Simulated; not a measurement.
## KI (model cell, started as layered BN type): phonons and vibrational spectra

Task: relax KI (model cell, started as layered BN type), then find its harmonic phonons.

Calculated with an electronic-structure code; DFT PBEsol, scalar-relativistic, plane waves, PAW; PAW set soft_1.

The structure was built from a prototype and need not be the compound's stable phase.

## (1) Starting point

Symmetry: P6_3/mmc, No. 194, hexagonal system. The conventional cell has a = 5.705 Å, b = 5.705 Å, c = 8.234 Å, α = 90.00°, β = 90.00°, γ = 120.00°. Nearest to K lie 5 I at 3.29 to 4.12 Å. Nearest to I lie 5 K at 3.29 to 4.12 Å. Farther neighbours and most contacts between anions are not listed.

## (2) Relaxation

The cell and atoms are relaxed, since residual forces and stress would shift the frequencies.

File input.yaml:

```yaml
crystal:
  lattice:
    - [5.70468, 0.0, 0.0]
    - [-2.85234, 4.9404, 0.0]
    - [0.0, 0.0, 8.234]
  atoms:
    - { symbol: K, position: [0.333333, 0.666667, 0.25] }
    - { symbol: K, position: [0.666667, 0.333333, 0.75] }
    - { symbol: I, position: [0.666667, 0.333333, 0.25] }
    - { symbol: I, position: [0.333333, 0.666667, 0.75] }
kpoints:
  mp_grid: { grid: [6, 6, 4] }
hamiltonian:
  xc: pbesol
  pseudopotentials: { kind: paw, paw: { folder: soft_1 }, xc_functional: pbe }
scf:
  occupations: { method: gaussian, width: 0.02 }
output:
  forces: true
  stress: true
  eigenvalues: true
relax:
  adjacent_minimum: "off"
  f_tol: 0.005
  max_steps: 80
  cell: { stress_tol: 0.05 }
```

Run with:

```console
dft run input.yaml --threads 4 --pin off --max-ram 10240MiB --backend cpu --events-out ev --progress --plain --runs-dir out
```

Numbers of over 12 decimals in the logs are rounded to 6 here.

What it wrote:

```text
Warning: the atoms were moved onto the symmetric positions of the space group found under crystal.symmetry.tolerance 1.0e-5 (fractional; no operation is sought that the atoms, as they stand in a round, miss by more than twice it, and no atom is moved by as much as it), and the run uses the moved positions. Before a round's move an operation carried an atom to 5.70e-6 Å from where it should land, the largest such dist [...]
Engine: dft, x86_64-unknown-linux-gnu
Pseudopotentials: kind: paw
Pseudopotential: K, paw, valence charge 9, recommended cutoff 420 eV (normal), soft_1/K.paw
Pseudopotential: I, paw, valence charge 17, recommended cutoff 420 eV (normal), soft_1/I.paw
Functional definition: PBEsol
  exchange = pbesol_x
  correlation = pbesol_c
Crystal: 4 atoms, lattice volume = 232.062 Å³
Basis set: ecut = 420 eV, 4563 PW (Γ), exchange–correlation on 80×80×120 points (8 copies of the dense FFT grid, shifted against one another)
Bands: 32, of which v1, the nominal top of the filled ones, is band 26 counted from 1 (25 counted from 0)
Symmetry: 24 space group operations
Space group: P63/mmc (ITA 194), of the structure as read, at distance tolerance 6.1e-5 Å
k-points: 21 of 144
Non-local potential: K, projectors of the file, l = 0: 3, l = 1: 2, l = 2: 2
Non-local potential: I, projectors of the file, l = 0: 2, l = 1: 2, l = 2: 2, l = 3: 1
PAW form: soft (Blöchl's): semilocal exchange-correlation on the pseudo side does not see the compensation charge
PAW frozen core: K, regenerated for the run's functional, and the local potential with it (the file was generated under x = pbe(κ = 0.804, μ = 0.219515), c = pbe(β = 0.066725))
PAW frozen core: I, regenerated for the run's functional, and the local potential with it (the file was generated under x = pbe(κ = 0.804, μ = 0.219515), c = pbe(β = 0.066725))
PAW one-centre angular grid: K, 110 points (default); XC on 64 Gauss nodes
PAW one-centre angular grid: I, 590 points (default); XC on 64 Gauss nodes
Initial density: superposition of atomic densities (chi_scale 0.1, normalization cell, long waves kept (reshape's long-wave potential 0.00 eV rms))
Initial wavefunctions: pseudopotential atomic-orbital guess
Functional: x = pbesol(κ = 0.804, μ = 0.123457), c = pbesol(β = 0.046)
SCF iter   1: F=—  HF=-17904.585768 eV  |F-HF|=—  |Δ(HF+E_count)|=         —  Δρ=3.57e-2  dr2=5.64e0  ethr=3.10e-3  ⟨swp⟩=10.9  Hψ=3979  notcnv=0
preconditioner: auto → Resta (q_TF=auto, 2.126 Å⁻¹)  ε∞=2.6  [insulator: Δε(μ)=2.238 eV  Ē_g=7.746 eV  σ=0.020 eV  W_gap=1.00  n_scr=34 (ndim 8)  ℏωp=9.8 eV  f_vac=0.196  D(μ)=0.00/eV (n_scr^D=0)  ε∞_Penn≈2.6]
SCF iter   2: F=—  HF=-17902.429616 eV  |F-HF|=—  |Δ(HF+E_count)|=    2.16e0  Δρ=1.13e-2  dr2=6.97e-1  ethr=3.10e-3  ⟨swp⟩=5.8  Hψ=1997  notcnv=0  defer=33
SCF iter   3: F=—  HF=-17902.191048 eV  |F-HF|=—  |Δ(HF+E_count)|=   2.39e-1  Δρ=4.32e-3  dr2=8.30e-2  ethr=1.34e-3  ⟨swp⟩=4.0  Hψ=1205  notcnv=0  defer=33
SCF iter   4: F=—  HF=-17902.199593 eV  |F-HF|=—  |Δ(HF+E_count)|=   8.55e-3  Δρ=1.03e-3  dr2=7.37e-3  ethr=1.60e-4  ⟨swp⟩=4.0  Hψ=1070  notcnv=0  defer=33
SCF iter   5: F=—  HF=-17902.202993 eV  |F-HF|=—  |Δ(HF+E_count)|=   3.40e-3  Δρ=3.54e-4  dr2=6.68e-4  ethr=1.42e-5  ⟨swp⟩=4.7  Hψ=1389  notcnv=0  defer=33
SCF iter   6: F=—  HF=-17902.205185 eV  |F-HF|=—  |Δ(HF+E_count)|=   2.19e-3  Δρ=9.78e-5  dr2=4.43e-5  ethr=1.28e-6  ⟨swp⟩=3.8  Hψ=1005  notcnv=0  defer=33
SCF iter   7: F=—  HF=-17902.205459 eV  |F-HF|=—  |Δ(HF+E_count)|=   2.74e-4  Δρ=1.87e-5  dr2=1.71e-6  ethr=8.52e-8  ⟨swp⟩=2.4  Hψ=1031  notcnv=0  defer=33
SCF iter   8: F=-17902.205480 eV  HF=-17902.205479 eV  |F-HF|=2.94e-7  |Δ(HF+E_count)|=   2.03e-5  Δρ=4.60e-6  dr2=6.73e-8  ethr=1.92e-10  ⟨swp⟩=14.7  Hψ=4723  notcnv=0
SCF 1 converged in 8 iterations: F = -17902.205480 eV  dr2 = 6.73e-8
  greatest PAW one-centre occupation: 0.999 electrons in one spin orbital (limit 2), on the I atom at site 3 (counted from 0), in its partial waves of l = 2
relax step   1: F+E_penalty+E_count = -17902.20547977 eV  Δ(F+E_penalty+E_count) = +0.000e0 eV  max|allowed force component| = 4.221e-17 eV/Å  Δτ_max = 0.0000 Å  P = +0.150 GPa  Ω = 232.062 Å³  (8 SCF iters, dr2 threshold 1.00e-7 eV, accepted)
Crystal: 4 atoms, lattice volume = 230.484 Å³
Basis set: ecut = 420 eV, 4539 PW (Γ), exchange–correlation on 80×80×120 points (8 copies of the dense FFT grid, shifted against one another)
Initial density: handed on by an earlier stage of this run
Initial wavefunctions: those handed on with the density
iter 1 solved again at ethr=3.73e-6 eV; its pass at ethr=3.10e-3 eV (dr2=1.94e-3 eV) is discarded
SCF iter   1: F=—  HF=-17902.282212 eV  |F-HF|=—  |Δ(HF+E_count)|=         —  Δρ=7.16e-4  dr2=1.90e-3  ethr=3.73e-6  ⟨swp⟩=3.2  Hψ=4807  notcnv=0
preconditioner: auto → Resta (q_TF=auto, 2.129 Å⁻¹)  ε∞=2.0  [insulator: Δε(μ)=3.651 eV  Ē_g=13.013 eV  σ=0.020 eV  W_gap=1.00  n_scr=34 (ndim 8)  ℏωp=12.9 eV  f_vac=0.315  D(μ)=0.00/eV (n_scr^D=0)  ε∞_Penn≈2.0]
SCF iter   2: F=—  HF=-17902.281807 eV  |F-HF|=—  |Δ(HF+E_count)|=   4.05e-4  Δρ=3.64e-4  dr2=4.84e-4  ethr=3.66e-6  ⟨swp⟩=2.0  Hψ=754  notcnv=0
SCF iter   3: F=—  HF=-17902.281753 eV  |F-HF|=—  |Δ(HF+E_count)|=   5.40e-5  Δρ=7.46e-5  dr2=1.76e-5  ethr=9.30e-7  ⟨swp⟩=2.0  Hψ=1004  notcnv=0
SCF iter   4: F=—  HF=-17902.281788 eV  |F-HF|=—  |Δ(HF+E_count)|=   3.47e-5  Δρ=2.73e-5  dr2=2.38e-6  ethr=3.39e-8  ⟨swp⟩=2.0  Hψ=1218  notcnv=0
SCF iter   5: F=-17902.281789 eV  HF=-17902.281788 eV  |F-HF|=2.06e-7  |Δ(HF+E_count)|=   5.47e-7  Δρ=6.99e-6  dr2=1.24e-7  ethr=7.69e-10  ⟨swp⟩=8.2  Hψ=3122  notcnv=0
SCF 2 converged in 5 iterations: F = -17902.281789 eV  dr2 = 1.24e-7
relax step   2: F+E_penalty+E_count = -17902.28178855 eV  Δ(F+E_penalty+E_count) = -7.631e-2 eV  max|allowed force component| = 3.701e-17 eV/Å  Δτ_max = 0.0000 Å  P = -0.062 GPa  Ω = 230.484 Å³  energy of the carried Pulay correction = +6.651e-5 eV  (5 SCF iters, dr2 threshold 4.00e-7 eV, accepted)
Crystal: 4 atoms, lattice volume = 223.875 Å³
Basis set: ecut = 420 eV, 4369 PW (Γ), exchange–correlation on 80×80×120 points (8 copies of the dense FFT grid, shifted against one another)
iter 1 solved again at ethr=1.62e-5 eV; its pass at ethr=3.10e-3 eV (dr2=8.42e-3 eV) is discarded
SCF iter   1: F=—  HF=-17902.391451 eV  |F-HF|=—  |Δ(HF+E_count)|=         —  Δρ=1.34e-3  dr2=8.13e-3  ethr=1.62e-5  ⟨swp⟩=3.1  Hψ=4788  notcnv=0
preconditioner: auto → Resta (q_TF=auto, 2.139 Å⁻¹)  ε∞=2.0  [insulator: Δε(μ)=3.664 eV  Ē_g=13.051 eV  σ=0.020 eV  W_gap=1.00  n_scr=34 (ndim 8)  ℏωp=13.1 eV  f_vac=0.299  D(μ)=0.00/eV (n_scr^D=0)  ε∞_Penn≈2.0]
SCF iter   2: F=—  HF=-17902.389143 eV  |F-HF|=—  |Δ(HF+E_count)|=   2.31e-3  Δρ=6.43e-4  dr2=1.65e-3  ethr=1.56e-5  ⟨swp⟩=2.9  Hψ=961  notcnv=0
SCF iter   3: F=—  HF=-17902.388774 eV  |F-HF|=—  |Δ(HF+E_count)|=   3.68e-4  Δρ=1.56e-4  dr2=1.11e-4  ethr=3.18e-6  ⟨swp⟩=3.0  Hψ=1302  notcnv=0
SCF iter   4: F=—  HF=-17902.388815 eV  |F-HF|=—  |Δ(HF+E_count)|=   4.06e-5  Δρ=4.44e-5  dr2=9.55e-6  ethr=2.13e-7  ⟨swp⟩=2.9  Hψ=1218  notcnv=0
SCF iter   5: F=—  HF=-17902.388820 eV  |F-HF|=—  |Δ(HF+E_count)|=   5.30e-6  Δρ=1.01e-5  dr2=4.76e-7  ethr=1.84e-8  ⟨swp⟩=3.0  Hψ=1241  notcnv=0
SCF iter   6: F=-17902.388822 eV  HF=-17902.388822 eV  |F-HF|=1.26e-7  |Δ(HF+E_count)|=   1.35e-6  Δρ=3.72e-6  dr2=4.39e-8  ethr=7.69e-10  ⟨swp⟩=8.1  Hψ=3109  notcnv=0
SCF 3 converged in 6 iterations: F = -17902.388822 eV  dr2 = 4.39e-8
relax step   3: F+E_penalty+E_count = -17902.38882177 eV  Δ(F+E_penalty+E_count) = -1.070e-1 eV  max|allowed force component| = 1.272e-17 eV/Å  Δτ_max = 0.0000 Å  P = -0.154 GPa  Ω = 223.875 Å³  energy of the carried Pulay correction = +3.162e-4 eV  (6 SCF iters, dr2 threshold 4.00e-7 eV, accepted)
[...]
relax step   4: F+E_penalty+E_count = -17902.46778907 eV  Δ(F+E_penalty+E_count) = -7.897e-2 eV  max|allowed force component| = 2.776e-17 eV/Å  Δτ_max = 0.0000 Å  P = -0.035 GPa  Ω = 216.016 Å³  energy of the carried Pulay correction = +6.171e-4 eV  (6 SCF iters, dr2 threshold 4.00e-7 eV, accepted)
[...]
relax step   5: F+E_penalty+E_count = -17902.48853643 eV  Δ(F+E_penalty+E_count) = -2.075e-2 eV  max|allowed force component| = 1.503e-17 eV/Å  Δτ_max = 0.0000 Å  P = -0.079 GPa  Ω = 217.104 Å³  energy of the carried Pulay correction = +5.916e-4 eV  (5 SCF iters, dr2 threshold 4.00e-7 eV, accepted)
[...]
relax step   6: F+E_penalty+E_count = -17902.48934544 eV  Δ(F+E_penalty+E_count) = -8.090e-4 eV  max|allowed force component| = 1.793e-17 eV/Å  Δτ_max = 0.0000 Å  P = +0.009 GPa  Ω = 214.856 Å³  energy of the carried Pulay correction = +6.729e-4 eV  (6 SCF iters, dr2 threshold 2.97e-8 eV, accepted)
Basis set: ecut = 420 eV, 4163 PW (Γ), exchange–correlation on 80×80×96 points (8 copies of the dense FFT grid, shifted against one another)
Initial wavefunctions: pseudopotential atomic-orbital guess (no wavefunctions were taken with the density)
iter 1 solved again at ethr=6.19e-7 eV; its pass at ethr=3.10e-3 eV (dr2=3.22e-4 eV) is discarded
SCF iter   1: F=—  HF=-17902.484326 eV  |F-HF|=—  |Δ(HF+E_count)|=         —  Δρ=1.92e-4  dr2=3.33e-6  ethr=6.19e-7  ⟨swp⟩=3.5  Hψ=5488  notcnv=0
preconditioner: auto → Resta (q_TF=auto, 2.154 Å⁻¹)  ε∞=2.0  [insulator: Δε(μ)=3.783 eV  Ē_g=13.110 eV  σ=0.020 eV  W_gap=1.00  n_scr=28 (ndim 8)  ℏωp=13.4 eV  f_vac=0.293  D(μ)=0.00/eV (n_scr^D=0)  ε∞_Penn≈2.0]
SCF iter   2: F=—  HF=-17902.487177 eV  |F-HF|=—  |Δ(HF+E_count)|=   2.85e-3  Δρ=9.69e-5  dr2=7.67e-7  ethr=6.41e-9  ⟨swp⟩=3.2  Hψ=1295  notcnv=0
SCF iter   3: F=—  HF=-17902.488887 eV  |F-HF|=—  |Δ(HF+E_count)|=   1.71e-3  Δρ=1.43e-5  dr2=8.34e-8  ethr=1.48e-9  ⟨swp⟩=3.1  Hψ=1189  notcnv=0
SCF iter   4: F=—  HF=-17902.488936 eV  |F-HF|=—  |Δ(HF+E_count)|=   4.86e-5  Δρ=1.65e-6  dr2=4.83e-9  ethr=1.60e-10  ⟨swp⟩=2.0  Hψ=1273  notcnv=0
SCF iter   5: F=—  HF=-17902.488936 eV  |F-HF|=—  |Δ(HF+E_count)|=   6.98e-8  Δρ=4.01e-7  dr2=5.89e-10  ethr=9.28e-12  ⟨swp⟩=2.0  Hψ=1218  notcnv=0
SCF iter   6: F=—  HF=-17902.488936 eV  |F-HF|=—  |Δ(HF+E_count)|=   1.15e-8  Δρ=1.58e-7  dr2=1.94e-10  ethr=1.13e-12  ⟨swp⟩=3.0  Hψ=1236  notcnv=0
SCF iter   7: F=-17902.488936 eV  HF=-17902.488936 eV  |F-HF|=2.36e-10  |Δ(HF+E_count)|=  9.60e-10  Δρ=6.84e-8  dr2=3.53e-11  ethr=1.00e-12  ⟨swp⟩=4.4  Hψ=2814  notcnv=0
SCF 7 converged in 7 iterations: F = -17902.488936 eV  dr2 = 3.53e-11
relax step   7: F+E_penalty+E_count = -17902.48893561 eV  Δ(F+E_penalty+E_count) = +4.098e-4 eV  max|allowed force component| = 2.024e-17 eV/Å  Δτ_max = 0.0000 Å  P = +0.007 GPa  Ω = 214.856 Å³  stress off target by 1.32e-2 GPa  SCF on the basis re-selected at this cell (its energy is not comparable with the rows above)  (7 SCF iters)
basis re-selected at this cell: Δ(F+E_penalty+E_count) = +4.098e-4 eV, ΔP = -0.002 GPa vs the last step (what re-selecting the basis moved, of the pressure what is left beyond the Pulay correction that the steps carried, after the strain that the cell walked since its last selection, with what the two solves' SCF thresholds leave and, on support functions, any second-order correction that the steps lacked; it is no measure of the basis error at this ecutwfc). The dense FFT grid was sized anew with the basis: this SCF ran on 40×40×48 points, the steps before it on 40×40×60, so part of this shift can come from that change (see relax.cell in the input reference). [rest of the remark cut]
SCF converged after 7 iterations
Free energy (F): -17902.488936 eV
Harris-Foulkes:  -17902.488936 eV  (|F-HF|=2.36e-10)
Internal energy: -17902.488936 eV  (E = F + TS)
E sigma→0 (E₀):  -17902.488936 eV
Fermi energy:    2.725163 eV
--- Per-component energies (eV) ---
  E_band       = -1115.938561
  E_kinetic    = 828.279345
  E_local      = -6848.825044  (includes V_loc(G=0)·N_el)
  E_nonlocal   = 265.009228
  E_hartree    = 2956.181802
  E_xc         = -481.522832
  E_vxc        = -549.673631  (∫ρ·V_xc dr)
  E_paw        = -10934.731345  (= ΣΔE_a)
  E_vpaw       = -723.086675  (= ΣTr[D̂ρ^β])
  E_aug_tail   = -0.004981  (compensation charges beyond the density's cutoff)
  E_ewald      = -3687.915151
  E_core_change = 1.040042  (= ΣΔE_core)
  E_smearing   = -0.000000  (= −TS)
  E_closure    = 0.000000  (closes the sum)
  Σ components = -17902.488936   (vs F -17902.488936, Δ=0.00e0)
--- Forces (eV/Å), atoms counted from 1 ---
  atom   1  K      0.00000000    -0.00000000    -0.00000000
  atom   2  K     -0.00000000     0.00000000     0.00000000
  atom   3  I      0.00000000     0.00000000     0.00000000
  atom   4  I      0.00000000    -0.00000000    -0.00000000
  max |Σ_I F_I| component: 4.63e-18 eV/Å
--- Stress (GPa, compression-positive) ---
        0.003566       0.000000       0.000000
        0.000000       0.003566       0.000000
        0.000000       0.000000       0.013204
  P = ⅓ Tr σ = 0.0068 GPa (0.068 kbar)
--- Band table (eV; the first three rows and the last of 21) ---
  k-point 0: bands = [... 22 lower, 0.2388, 0.5122, 0.5122, 0.8265, 4.6239, 6.6756, 7.0943, 7.0943, ... 2 higher]
  k-point 1: bands = [... 22 lower, 0.2700, 0.4619, 0.4619, 0.5113, 5.0332, 6.5352, 7.3075, 7.3075, ... 2 higher]
  k-point 2: bands = [... 22 lower, 0.3566, 0.3566, 0.3566, 0.3566, 5.8242, 5.8242, 7.7883, 7.7883, ... 2 higher]
  k-point 20: bands = [... 22 lower, 0.2946, 0.2946, 0.5898, 0.5898, 6.4821, 6.4821, 7.3191, 7.3191, ... 2 higher]
--- Relaxed structure (6 steps of the walk, 6 accepted, 1 SCFs on fresh bases) ---
  F+E_penalty+E_count = -17902.48893561 eV   max|allowed force component| = 2.024e-17 eV/Å   (the final SCF, on the basis selected at the relaxed cell)
  cell:  # Å, volume = 214.8560 Å³
    - [5.975141, 0, 0]
    - [-2.987570, 5.174624, -9.932651698900514e-18]
    - [0.0, -1.6554423183303872e-17, 6.948972]
  atoms:
    - { symbol: K, position: [0.333333, 0.666667, 0.25] }
    - { symbol: K, position: [0.666667, 0.333333, 0.75] }
    - { symbol: I, position: [0.666667, 0.333333, 0.25] }
    - { symbol: I, position: [0.333333, 0.666667, 0.75] }
```

Run time: 23 s. Hardware: 4 threads of Intel Xeon Platinum 8259CL at 2.50GHz (Skylake/Cascade Lake), shared host; peak memory 0.69 GiB.

Step by step:

```
step  energy less that of the first step (eV)  largest force component (eV/Å)  pressure (GPa)  volume (Å³)
   1                                   0.0000                          0.0000            0.15       232.06
   2                                  -0.0763                          0.0000           -0.06       230.48
   3                                  -0.1833                          0.0000           -0.15       223.88
   4                                  -0.2623                          0.0000           -0.04       216.02
   5                                  -0.2831                          0.0000           -0.08       217.10
   6                                  -0.2839                          0.0000            0.01       214.86
  7*                                  -0.2835                          0.0000            0.01       214.86
```

Relaxation steps marked * repeat the geometry before them on a plane-wave basis chosen anew for their cell, so energy and pressure can jump there.

Forces are held to the 24 operations that the run works with; a distortion that breaks them can't arise in this run.

```
     cell as run  before  after   change
           a (Å)   5.705  5.975   +4.7 %
           b (Å)   5.705  5.975   +4.7 %
           c (Å)   8.234  6.949  -15.6 %
volume (Å³/atom)   58.02  53.71   -7.4 %
```

The relaxed structure:

```xyz
4
Lattice="5.9751 0.0000 0.0000 -2.9876 5.1746 0.0000 0.0000 0.0000 6.9490" Properties=species:S:1:pos:R:3 pbc="T T T"
K     0.0000    3.4497    1.7372
K     2.9876    1.7249    5.2117
I     2.9876    1.7249    1.7372
I     0.0000    3.4497    5.2117
```

This step gave:

```yaml
pressure: 0.006779 GPa
gap_on_the_k_mesh: 3.797 eV
volume_per_atom: 53.71 Å³
direct_gap_on_mesh: 3.797 eV
```

In this step the volume went from 58.02 to 53.71 Å³/atom.

## (3) Tight relaxation

Phonons need a cell at rest on their own settings, so the relaxation is repeated with tight tolerances on forces and stress, using the mesh and the filling of the phonon run that follows.

input.yaml, the sections that differ from step 2:

```yaml
crystal:
  lattice:
    - [5.9751405623, 0.0, 0.0]
    - [-2.9875702811, 5.1746235181, 0.0]
    - [0.0, 0.0, 6.948971621]
  atoms:
    - { symbol: K, position: [0.3333333333, 0.6666666667, 0.25] }
    - { symbol: K, position: [0.6666666667, 0.3333333333, 0.75] }
    - { symbol: I, position: [0.6666666667, 0.3333333333, 0.25] }
    - { symbol: I, position: [0.3333333333, 0.6666666667, 0.75] }
scf:
  occupations: { method: fixed }
relax:
  adjacent_minimum: "off"
  f_tol: 0.001
  max_steps: 60
  cell: { stress_tol: 0.01 }
# kpoints, hamiltonian, output: as in step 2
```

What it wrote:

```text
[...]
Crystal: 4 atoms, lattice volume = 214.856 Å³
Basis set: ecut = 420 eV, 4163 PW (Γ), exchange–correlation on 80×80×96 points (8 copies of the dense FFT grid, shifted against one another)
Bands: 32, of which v1, the nominal top of the filled ones, is band 26 counted from 1 (25 counted from 0)
Symmetry: 24 space group operations
[...]
k-points: 21 of 144
[...]
--- Relaxed structure (2 steps of the walk, 2 accepted, 1 SCFs on fresh bases) ---
[...]
cell:  # Å, volume = 214.9151 Å³
    - [5.975466, -2.8869215422389074e-11, 0.0]
    - [-2.987733, 5.174906, 0.0]
    - [0.0, 0.0, 6.950125]
  atoms:
    - { symbol: K, position: [0.333333, 0.666667, 0.25] }
    - { symbol: K, position: [0.666667, 0.333333, 0.750000] }
    - { symbol: I, position: [0.666667, 0.333333, 0.25] }
    - { symbol: I, position: [0.333333, 0.666667, 0.750000] }
[key lines of the parts left out:]
SCF converged after 6 iterations
Free energy (F): -17902.488939 eV
Fermi energy:    0.824679 eV
P = ⅓ Tr σ = 0.0041 GPa (0.041 kbar)
```

Run time: 8.6 s. Hardware: 4 threads; peak memory 0.65 GiB.

Little changed from the start: no atom moved by 0.005 Å and no cell edge by 0.1 %.

Numbers from this step:

```yaml
pressure: 0.004068 GPa
volume_per_atom: 53.73 Å³
```

The forces vanish by symmetry and the pressure is 0.004 GPa, within the tolerances set. The cell now holds 53.73 Å³/atom.

(Continued in part 2 of 3.)

[Logs are printed without paths, hosts, clocks, repeated set-up lines and the standing remarks that a program may print on its own settings, such as how far it seeks lower states.]

[Hosts, paths, dates, database ids (printed as entryN), source tags and the programs' standing remarks are cut or masked in the printed files.]
